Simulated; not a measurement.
# BiAs (hypothetical): electronic free energy of the static lattice less the lowest against volume, fitted and tested on a withheld row

System: BiAs (hypothetical), 1 Bi and 1 As in the cell, space group Fm-3m. From the study “BiAs (hypothetical, Fm-3m): a volume series of phonon spectra”.

Method: DFT PBEsol, scalar-relativistic, plane waves, PAW. Settings shared by all rows: cutoff 420 eV, 12×12×12 k-mesh, Gaussian occupations, smearing width 0.01 eV. Imaginary modes appear at V/V0 = 0.97, 0.985, 1, 1.015, 1.03 and 1.05, so too few stable volumes remain for a free-energy fit. The gap is near zero in part of this series and the runs use smearing, so partly filled states at the band edge can make or hide a soft mode on these k-meshes; denser meshes were not tried.

Each row is one run; the cell is scaled evenly and the fractional positions agree within 0.0002.

Results; the value marked ? is withheld (times on 4 threads of Arm Neoverse N1, shared host):

```
volume (Å³/atom)  electronic free energy of the static lattice less the lowest (meV/atom)   time
          25.447                                                                     4.27  1.7 s
          25.841                                                                        ?  1.7 s
          26.628                                                                     0.00  1.8 s
          27.022                                                                     3.69  2.3 s
          27.546                                                                    12.04  1.8 s
```

Q: Fit the rows given and predict the electronic free energy of the static lattice less the lowest at volume = 25.841 Å³/atom.

**Law.** Energy against volume follows the Birch–Murnaghan form, which is a polynomial in the Eulerian strain: second order (which fixes B′ at 4), a parabola in t = (V/26.628)^(−2/3) − 1. In symbols, E = c0 + c1 t + c2 t², with electronic free energy of the static lattice less the lowest in meV/atom.

**Fit.** Least squares on 4 rows gives c0 = 0.0035114, c1 = -253.35 and c2 = 12775.7.

```
volume (Å³/atom)           t  computed     fit  computed − fit
          25.447    0.030706      4.27   4.270           0.000
          26.628           0      0.00   0.004          -0.004
          27.022  -0.0097443      3.69   3.685           0.005
          27.546   -0.022343     12.04  12.042          -0.002
```

The slope vanishes at t = 0.009915, so the minimum lies at V = 26.628 × (1 + t)^(−3/2) = 26.24 Å³/atom. There B = V d²E/dV² = (4/9)(1 + t)² (d²E/dt²) / V = 70.7 GPa.

**Prediction.** At volume = 25.841 Å³/atom, t = 0.020202, so the law predicts 0.099 meV/atom. The computed value is 0.07 meV/atom, 0.029 below the prediction. The row lies between fitted rows, so this is an interpolation.

[Logs are printed without paths, hosts, clocks, repeated set-up lines and the standing remarks that a program may print on its own settings, such as how far it seeks lower states.]

[Hosts, paths, dates, database ids (printed as entryN), source tags and the programs' standing remarks are cut or masked in the printed files.]

[A step with changed settings may run another functional than the one named; its input shows which.]
